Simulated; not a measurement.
# Thickness series of a TaC/MoSe2/TaC junction, part 4 of 4

Wanted: T(E), the conductance and its decay constant for TaC/MoSe2/TaC. Both electrodes are TaC rock salt(111); the barrier is MoSe2 3R layers (two layers in the relaxed core). In the first transport cell, after relaxation, the nearest pair of electrode and barrier is Ta–Se at 2.60 Å, along the normal, at the lower face and Ta–Se at 2.61 Å, along the normal, at the upper one. All share a net of side 3.168 Å, which strains the lower electrode by +0.0 % and the barrier by -4.0 %, against typed lattice constants near PBE's. The first steps treat the bulk electrodes alone.

PBE+D3(BJ) DFT, plane waves, PAW files (the session's first sound run).

So far, transmission at the Fermi level (a spin, zone mean): step 4 (T(E) of the junction) 0.0507; step 5 (conductance on a fine mesh, 36 atoms) 0.0459. Also channels of the lower lead: step 4 1.21; step 5 1.28.

### Step 6. Conductance, atomic planes in the barrier 9, gap between the electrodes 21.6 Å

Level of this step: PBE DFT, plane waves, PAW files; ballistic transmission by layer matching between semi-infinite leads.

System of this step: TaC/MoSe2/TaC. The cell holds 39 atoms: 16 Ta, 14 C, 6 Se and 3 Mo. Cell: a = 3.168 Å, b = 3.168 Å, c = 70.891 Å, α = 90.0°, β = 90.0°, γ = 120.0°. Regions: left electrode, 15 atoms (8 Ta and 7 C); barrier, 9 atoms (6 Se and 3 Mo); right electrode, 15 atoms (8 Ta and 7 C). Vacuum lies along c.

Barrier layers are added or taken out in the middle, and the relaxed faces stay.

Contents of input.yaml:

```yaml
crystal:
  lattice:
    - [3.168, 0.0, 0.0]
    - [-1.584, 2.7435684792, 0.0]
    - [0.0, 0.0, 70.8912501999]
  atoms:
    - { symbol: Ta, position: [0.33333333, 0.66666667, 0.0987427924] }
    - { symbol: C, position: [0.66666667, 0.33333333, 0.1167394154] }
    - { symbol: Ta, position: [0.0, 0.0, 0.1347360385] }
    - { symbol: C, position: [0.33333333, 0.66666667, 0.1527326615] }
    - { symbol: Ta, position: [0.66666667, 0.33333333, 0.1707292846] }
    - { symbol: C, position: [0.0, 0.0, 0.1887259076] }
    - { symbol: Ta, position: [0.33333333, 0.66666667, 0.2067225306] }
    - { symbol: C, position: [0.66666667, 0.33333333, 0.2247191537] }
    - { symbol: Ta, position: [0.0, 0.0, 0.2427157767] }
    - { symbol: C, position: [0.33333333, 0.66666667, 0.2607123998] }
    - { symbol: Ta, position: [0.66666667, 0.33333333, 0.2787090228] }
    - { symbol: C, position: [0.0, 0.0, 0.2967056459] }
    - { symbol: Ta, position: [0.33333333, 0.66666667, 0.3147022689] }
    - { symbol: C, position: [0.66666667, 0.33333333, 0.332698892] }
    - { symbol: Ta, position: [0.0, 0.0, 0.3475725884] }
    - { symbol: Se, position: [0.0, 0.0, 0.3843118635] }
    - { symbol: Mo, position: [0.66666667, 0.33333333, 0.4087766955] }
    - { symbol: Se, position: [0.0, 0.0, 0.433045594] }
    - { symbol: Se, position: [0.66666667, 0.33333333, 0.4755823354] }
    - { symbol: Mo, position: [0.33333333, 0.66666667, 0.4998458792] }
    - { symbol: Se, position: [0.66666667, 0.33333333, 0.5241147778] }
    - { symbol: Se, position: [0.33333333, 0.66666667, 0.5666515191] }
    - { symbol: Mo, position: [0.0, 0.0, 0.5909150629] }
    - { symbol: Se, position: [0.33333333, 0.66666667, 0.6153585092] }
    - { symbol: Ta, position: [0.33333333, 0.66666667, 0.65219488] }
    - { symbol: C, position: [0.66666667, 0.33333333, 0.667301108] }
    - { symbol: Ta, position: [0.0, 0.0, 0.6852977311] }
    - { symbol: C, position: [0.33333333, 0.66666667, 0.7032943541] }
    - { symbol: Ta, position: [0.66666667, 0.33333333, 0.7212909772] }
    - { symbol: C, position: [0.0, 0.0, 0.7392876002] }
    - { symbol: Ta, position: [0.33333333, 0.66666667, 0.7572842233] }
    - { symbol: C, position: [0.66666667, 0.33333333, 0.7752808463] }
    - { symbol: Ta, position: [0.0, 0.0, 0.7932774694] }
    - { symbol: C, position: [0.33333333, 0.66666667, 0.8112740924] }
    - { symbol: Ta, position: [0.66666667, 0.33333333, 0.8292707154] }
    - { symbol: C, position: [0.0, 0.0, 0.8472673385] }
    - { symbol: Ta, position: [0.33333333, 0.66666667, 0.8652639615] }
    - { symbol: C, position: [0.66666667, 0.33333333, 0.8832605846] }
    - { symbol: Ta, position: [0.0, 0.0, 0.9012572076] }
kpoints:
  mp_grid: { grid: [12, 12, 1] }
scf:
  occupations: { method: fermi_dirac, width: 0.1 }
  max_iter: 150
hamiltonian:
  xc: pbe
output:
  transmission:
    kmesh: [30, 30]
    e_range: [-0.26, 0.27]
    de: 0.0375
    leads: [[6, 8], [31, 33]]
```

Launch:

```
$ dft run input.yaml --threads 4 --pin off --max-ram 10240MiB --backend cpu --events-out ev --progress --plain --runs-dir out
```

Numbers of over 12 decimals in the logs are rounded to 6 here.

The program printed:

```text
[...]
Crystal: 39 atoms, lattice volume = 616.160 Å³
Basis set: ecut = 420 eV, 11949 PW (Γ)
Bands: 242, of which v1, the nominal top of the filled ones, is band 201 counted from 1 (200 counted from 0)
Symmetry: 6 space group operations
[...]
k-points: 19 of 144 (time reversal used)
[...]
SCF iter   1: F=—  HF=-210131.363992 eV  |F-HF|=—  |Δ(HF+E_count)|=         —  Δρ=8.73e-3  dr2=3.12e1  ethr=1.77e-3  ⟨swp⟩=7.4  Hψ=20204  notcnv=0
[...]
SCF iter  13: F=-210130.987647 eV  HF=-210130.987647 eV  |F-HF|=2.81e-8  |Δ(HF+E_count)|=   1.47e-8  Δρ=1.75e-6  dr2=5.20e-8  ethr=2.49e-11  ⟨swp⟩=14.2  Hψ=13659  notcnv=0
SCF 1 converged in 13 iterations: F = -210130.987647 eV  dr2 = 5.20e-8
[...]
transmission: 584 of 5824 steps passed
transmission: 1168 of 5824 steps passed
[...]
transmission: 5824 of 5824 steps passed
SCF converged after 13 iterations
Free energy (F): -210130.987647 eV
[...]
Internal energy: -210130.604891 eV  (E = F + TS)
E sigma→0 (E₀):  -210130.796269 eV
Entropy (-TS):   -0.382756 eV (-9.814 meV/atom)
Fermi energy:    14.295035 eV
[...]
--- Band table (eV; the first three rows and the last of 19) ---
  k-point 0: bands = [... 197 lower, 13.5561, 13.5561, 13.6999, 13.7013, 13.9695, 13.9695, 13.9746, 13.9746, ... 37 higher]
  k-point 1: bands = [... 197 lower, 13.7114, 13.7175, 13.7283, 13.7348, 13.9257, 13.9302, 14.2758, 14.2821, ... 37 higher]
  k-point 2: bands = [... 197 lower, 13.6199, 13.6227, 13.8151, 13.8174, 14.1564, 14.1590, 14.1674, 14.1689, ... 37 higher]
  k-point 18: bands = [... 197 lower, 14.8962, 14.9112, 14.9859, 14.9943, 15.0442, 15.0638, 15.2622, 15.2836, ... 37 higher]
--- Transmission ---
  basis      : 85 plane waves across, 64 finite elements along
  points     : 91, standing for a mesh of 30 x 30
[...]
crystal 0  : C1Ta1, at the sites [6, 8], period 2.5516 Å, over 17.86 Å; its Hamiltonian steps by up to 81.4 meV: too much for a lead, lay more layers or, if its atoms are ordered, name the step of that order
[...]
filled         : 25.4 meV under the level at which it is neutral
    channels       : 1.266667e0 a spin
[...]
slowest decay  : 0.0594 /Å at (0.3333, 0.3000)
[...]
filled         : 23.2 meV under the level at which it is neutral
    channels       : 1.280000e0 a spin
[...]
slowest decay  : 0.0575 /Å at (0.3333, 0.3000)
  junction   : crystal 0 to crystal 1, 17.31 to 53.58 Å
    transmission   : 5.079981e-3 a spin
[...]
resistance     : 1.7032e-1 Ω µm² beyond half of each lead's own
```

Elapsed: 6.3 min, on 4 threads of Arm Neoverse V1, shared host; peak memory 4.2 GiB; 24 min of CPU time.

Numbers from this step:

| Property | Result |
| --- | --- |
| free energy | -210130.9876 eV |
| Fermi energy | 14.30 eV |
| transmission at the Fermi level (a spin, zone mean) | 0.005080 |
| channels of the lower lead | 1.267 |
| potential step in the lower lead | 81.4 meV |
| junction conductance | 5.84e12 S/m² |
| error estimates by source, in the log's order | 1.8, 0, 29.5, 256.7, 29.3 % |
| resistance-area product beyond the leads | 0.1703 Ω um² |

One spin. Transmission, zone mean against energy, zero at the Fermi level:

```csv
energy (eV),"transmission, zone mean"
-0.260,5.1e-4
-0.223,7.0e-4
-0.185,9.6e-4
-0.147,0.00130
-0.110,0.00176
-0.072,0.00244
-0.035,0.00549
0.003,0.00508
0.040,0.00764
0.077,0.0162
0.115,0.0166
0.152,0.0210
0.190,0.0417
0.228,0.0493
0.265,0.0452
```

One spin. The open channels, zone mean by energy, zero at the Fermi level:

```csv
energy (eV),lower lead,upper lead
-0.260,1.18,1.19
-0.223,1.21,1.22
-0.185,1.25,1.25
-0.147,1.25,1.25
-0.110,1.25,1.24
-0.072,1.23,1.23
-0.035,1.25,1.25
0.003,1.27,1.28
0.040,1.29,1.29
0.077,1.31,1.31
0.115,1.35,1.35
0.152,1.35,1.35
0.190,1.38,1.38
0.228,1.37,1.35
0.265,1.37,1.37
```

Transmission over k1 and k2. At 0.0025 eV from the Fermi level; zeros and values more than six decades under the largest are shown at that floor.

log10 of the mean of each cell; the least values stand at a floor. Values, 12 rows by 16 columns:
```
-6.9 -6.9 -6.6 -3.0 -1.6 -1.6 -3.7 -6.9 -6.9 -6.9 -6.6 -5.0 -4.4 -4.7 -5.4 -6.8
-6.5 -6.5 -6.5 -3.8 -1.5 -1.3 -2.0 -5.1 -6.6 -6.5 -6.5 -4.9 -4.5 -5.1 -4.6 -5.1
-3.1 -1.9 -2.2 -3.4 -3.6 -2.4 -2.0 -3.0 -5.1 -3.1 -2.0 -2.1 -3.5 -4.7 -4.7 -4.4
-3.1 -1.3 -1.3 -2.5 -2.6 -2.7 -2.2 -3.1 -4.4 -2.4 -1.6 -1.2 -1.9 -5.0 -5.1 -5.1
-6.9 -3.4 -2.0 -2.6 -1.8 -4.2 -6.7 -6.9 -6.1 -2.2 -1.9 -2.1 -2.3 -5.1 -6.9 -6.7
-6.9 -6.9 -5.4 -3.9 -3.1 -4.5 -6.8 -6.9 -6.9 -6.9 -3.3 -3.4 -4.2 -5.8 -6.9 -6.9
-6.9 -6.9 -6.6 -4.7 -2.9 -2.4 -2.5 -6.8 -6.9 -6.9 -6.1 -2.6 -2.4 -3.0 -4.7 -6.9
-6.5 -6.8 -6.5 -3.0 -1.5 -1.8 -1.9 -2.8 -5.9 -6.4 -5.8 -2.2 -2.0 -2.0 -1.5 -3.0
-4.3 -4.7 -4.7 -3.7 -1.6 -1.2 -2.0 -3.6 -4.3 -2.1 -1.9 -3.0 -3.7 -2.0 -1.2 -1.8
-4.6 -4.6 -5.0 -4.8 -4.0 -3.1 -3.7 -5.2 -5.2 -2.6 -2.3 -2.4 -3.0 -4.9 -3.5 -3.1
-6.8 -5.2 -4.6 -4.8 -4.6 -5.7 -6.9 -6.9 -6.9 -4.4 -1.5 -1.1 -1.8 -5.3 -6.9 -6.9
-6.9 -6.9 -5.4 -4.5 -4.3 -5.6 -6.9 -6.9 -6.9 -6.9 -3.4 -2.1 -2.4 -5.3 -6.9 -6.9
```
Columns: k1 (b1) from -0.5 to 0.467; rows upwards: k2 (b2) from -0.5 to 0.467.

G = 5.8e12 S/m² (1/G = 0.171 Ω µm²), 0.15 times the step before of this kind. The largest error estimate is 257 %, from the leads' potential steps. In the worse lead the potential repeats within 82 meV, which the program flags as too much for a lead, so G carries that doubt.

### Step 7. A check of the settings

This step: PBE DFT, plane waves, PAW files; ballistic transmission by layer matching between semi-infinite leads; changed: output.transmission.temperature = 200.0, output.transmission.leads = null.

System of this step: TaC/MoSe2/TaC. The cell holds 36 atoms: 16 Ta, 14 C, 4 Se and 2 Mo. Cell: a = 3.168 Å, b = 3.168 Å, c = 64.435 Å, α = 90.0°, β = 90.0°, γ = 120.0°. Regions: left electrode, 15 atoms (8 Ta and 7 C); barrier, 6 atoms (4 Se and 2 Mo); right electrode, 15 atoms (8 Ta and 7 C). Vacuum lies along c.

This run repeats an earlier one, its twin (the spectrum run, 6 atomic planes between the electrodes), with two settings changed (output.transmission.leads, output.transmission.temperature; files written aside). It is meant to test whether the program finds a usable lead, or takes the one named and how the leads' temperature enters. Where the input is shown as a difference, that is against the step before, not the twin.

Contents of input.yaml:

```yaml
crystal:
  lattice:
    - [3.168, 0.0, 0.0]
    - [-1.584, 2.7435684792, 0.0]
    - [0.0, 0.0, 64.4352419118]
  atoms:
    - { symbol: Ta, position: [0.33333333, 0.66666667, 0.1086362027] }
    - { symbol: C, position: [0.66666667, 0.33333333, 0.1284359748] }
    - { symbol: Ta, position: [0.0, 0.0, 0.1482357469] }
    - { symbol: C, position: [0.33333333, 0.66666667, 0.1680355191] }
    - { symbol: Ta, position: [0.66666667, 0.33333333, 0.1878352912] }
    - { symbol: C, position: [0.0, 0.0, 0.2076350633] }
    - { symbol: Ta, position: [0.33333333, 0.66666667, 0.2274348355] }
    - { symbol: C, position: [0.66666667, 0.33333333, 0.2472346076] }
    - { symbol: Ta, position: [0.0, 0.0, 0.2670343797] }
    - { symbol: C, position: [0.33333333, 0.66666667, 0.2868341518] }
    - { symbol: Ta, position: [0.66666667, 0.33333333, 0.306633924] }
    - { symbol: C, position: [0.0, 0.0, 0.3264336961] }
    - { symbol: Ta, position: [0.33333333, 0.66666667, 0.3462334682] }
    - { symbol: C, position: [0.66666667, 0.33333333, 0.3660332404] }
    - { symbol: Ta, position: [0.0, 0.0, 0.3823971882] }
    - { symbol: Se, position: [0.0, 0.0, 0.4228175089] }
    - { symbol: Mo, position: [0.66666667, 0.33333333, 0.4497335641] }
    - { symbol: Se, position: [0.0, 0.0, 0.4764340545] }
    - { symbol: Se, position: [0.66666667, 0.33333333, 0.5232327113] }
    - { symbol: Mo, position: [0.33333333, 0.66666667, 0.5499273105] }
    - { symbol: Se, position: [0.66666667, 0.33333333, 0.5768198372] }
    - { symbol: Ta, position: [0.66666667, 0.33333333, 0.617346982] }
    - { symbol: C, position: [0.0, 0.0, 0.6339667596] }
    - { symbol: Ta, position: [0.33333333, 0.66666667, 0.6537665318] }
    - { symbol: C, position: [0.66666667, 0.33333333, 0.6735663039] }
    - { symbol: Ta, position: [0.0, 0.0, 0.693366076] }
    - { symbol: C, position: [0.33333333, 0.66666667, 0.7131658482] }
    - { symbol: Ta, position: [0.66666667, 0.33333333, 0.7329656203] }
    - { symbol: C, position: [0.0, 0.0, 0.7527653924] }
    - { symbol: Ta, position: [0.33333333, 0.66666667, 0.7725651645] }
    - { symbol: C, position: [0.66666667, 0.33333333, 0.7923649367] }
    - { symbol: Ta, position: [0.0, 0.0, 0.8121647088] }
    - { symbol: C, position: [0.33333333, 0.66666667, 0.8319644809] }
    - { symbol: Ta, position: [0.66666667, 0.33333333, 0.8517642531] }
    - { symbol: C, position: [0.0, 0.0, 0.8715640252] }
    - { symbol: Ta, position: [0.33333333, 0.66666667, 0.8913637973] }
kpoints:
  mp_grid: { grid: [12, 12, 1] }
scf:
  occupations: { method: fermi_dirac, width: 0.1 }
  max_iter: 150
hamiltonian:
  xc: pbe
output:
  transmission: { kmesh: [12, 12], e_range: [-2, 3], de: 0.1, temperature: 200.0 }
  dos: { projected: true, e_range: [-6, 5], de: 0.05 }
  write_potential: true
  write_density: true
  volumetric_format: npy
```

The program printed:

```text
[...]
Crystal: 36 atoms, lattice volume = 560.047 Å³
Basis set: ecut = 420 eV, 10871 PW (Γ)
Bands: 214, of which v1, the nominal top of the filled ones, is band 178 counted from 1 (177 counted from 0)
Symmetry: 6 space group operations
[...]
k-points: 19 of 144 (time reversal used)
[...]
SCF iter   1: F=—  HF=-194235.404274 eV  |F-HF|=—  |Δ(HF+E_count)|=         —  Δρ=8.95e-3  dr2=3.15e1  ethr=1.77e-3  ⟨swp⟩=7.4  Hψ=18069  notcnv=0
[...]
SCF iter  12: F=-194235.027792 eV  HF=-194235.027792 eV  |F-HF|=1.85e-8  |Δ(HF+E_count)|=   1.02e-8  Δρ=1.23e-6  dr2=2.83e-8  ethr=2.81e-11  ⟨swp⟩=12.6  Hψ=12037  notcnv=0
SCF 1 converged in 12 iterations: F = -194235.027792 eV  dr2 = 2.83e-8
[...]
transmission: 312 of 3097 steps passed
transmission: 622 of 3097 steps passed
[...]
transmission: 3097 of 3097 steps passed
[...]
SCF converged after 12 iterations
Free energy (F): -194235.027792 eV
[...]
Internal energy: -194234.647683 eV  (E = F + TS)
E sigma→0 (E₀):  -194234.837738 eV
Entropy (-TS):   -0.380109 eV (-10.559 meV/atom)
Fermi energy:    14.306340 eV
[...]
--- Band table (eV; the first three rows and the last of 19) ---
  k-point 0: bands = [... 174 lower, 13.5675, 13.5675, 13.7112, 13.7126, 13.9808, 13.9808, 13.9860, 13.9860, ... 32 higher]
  k-point 1: bands = [... 174 lower, 13.7228, 13.7289, 13.7397, 13.7462, 13.9371, 13.9416, 14.2872, 14.2935, ... 32 higher]
  k-point 2: bands = [... 174 lower, 13.6271, 13.6369, 13.8264, 13.8288, 14.1677, 14.1704, 14.1787, 14.1803, ... 32 higher]
  k-point 18: bands = [... 174 lower, 14.9077, 14.9226, 14.9961, 15.0063, 15.0546, 15.0749, 15.2763, 15.2787, ... 32 higher]
--- Transmission ---
  basis      : 85 plane waves across, 109 finite elements along
  points     : 19, standing for a mesh of 12 x 12
[...]
channels       : 1.208333e0 a spin
[...]
slowest decay  : 0.2610 /Å at (0.3333, 0.3333)
[...]
channels       : 1.208333e0 a spin
[...]
slowest decay  : 0.2615 /Å at (0.3333, 0.3333)
  junction   : crystal 0 to crystal 1, 17.10 to 47.12 Å
    transmission   : 5.071552e-2 a spin
[...]
junction   : crystal 0 to crystal 0, 17.10 to 78.98 Å
    transmission   : 6.263247e-10 a spin
[...]
junction   : crystal 1 to crystal 0, 49.67 to 78.98 Å
    transmission   : 7.485700e-9 a spin
[...]
junction   : crystal 1 to crystal 1, 49.67 to 111.56 Å
    transmission   : 2.172607e-9 a spin
[...]
```

It took 5.3 min on 4 threads; peak memory 4.1 GiB.

This number moved little. The transmission at the Fermi level, both spins, is 0.101 against 0.101 in the twin: no change within 1 %.

### Step 8. What came out

| Property | Result |
| --- | --- |
| 1/G at 15.1 Å gap | 0.0258 Ω um² |
| 1/G at 21.6 Å gap | 0.171 Ω um² |

In words: Two thicknesses are at hand, so there is no fit; between them it falls as exp(−βd) with β = 0.29 Å⁻¹. A transmission of 0.051 across 15 Å is too high for tunnelling deep in a gap, so the spacer works as a low barrier at best. The program's largest error estimate on these conductances is 257 %, from the leads' potential steps, in the run that gave 5.8e12 S/m², so that value may be off by a large factor, and what is derived from it shares the doubt. In 2 of these 2 runs a lead's potential steps by more than 25 meV, which the program flags as too much. No spin-orbit coupling, phonons, disorder or image charges enter; the interfaces are ordered, one cell wide and lattice-matched by strain. Semilocal gaps are too small, which can bring a band edge of the barrier nearer to the Fermi level than it is.

[Logs are printed without paths, hosts, clocks, repeated set-up lines and the standing remarks that a program may print on its own settings, such as how far it seeks lower states.]

[Hosts, paths, dates, database ids (printed as entryN), source tags and the programs' standing remarks are cut or masked in the printed files.]
